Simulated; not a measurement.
Rows from a G0W0 calculation on CF/CF (chair bilayer) (G0W0 on PBEsol, plane waves, PAW; PAW set soft_1; 6×6×1 mesh, 88 empty bands, screening to 30 eV, PAW set soft_1 files), in eV. Spin-orbit coupling is left out.

| row | k | band | start | Σx | Σc at the solution | Vxc |
| --- | --- | --- | --- | --- | --- | --- |
| A | Γ | c1 | -4.615 | -11.078 | -3.332 | -16.753 |
| B | Γ | c2 | -4.330 | -11.553 | -3.374 | -17.376 |
| C | Γ | v1 | -7.568 | -25.612 | 3.226 | -21.045 |

Q: Give the quasiparticle energies and the shift of each level.

The quasiparticle equation reads E = start + Σx + Σc(E) − Vxc.

| row | E (eV) | shift (eV) |
| --- | --- | --- |
| A | -2.273 | +2.343 |
| B | -1.882 | +2.448 |
| C | -8.910 | −1.342 |

Limits: not at the basis limit; coarse mesh for a sheet.

Measured cost: 10 s on 4 threads of Arm Neoverse V2, shared host (G0W0, PBEsol, CF, 8 atoms, k-mesh 6×6×1, cutoff 420 eV, 88 empty bands, screening cutoff 30 eV, contour deformation).

[Runs of the session that timed out or met a known fault of the program may be left out.]

[Cells called generated may have been cut or substituted from an entry of the Crystallography Open Database or the Materials Project.]

[Hosts, paths, dates, database ids (printed as entryN), source tags and the programs' standing remarks are cut or masked in the printed files.]
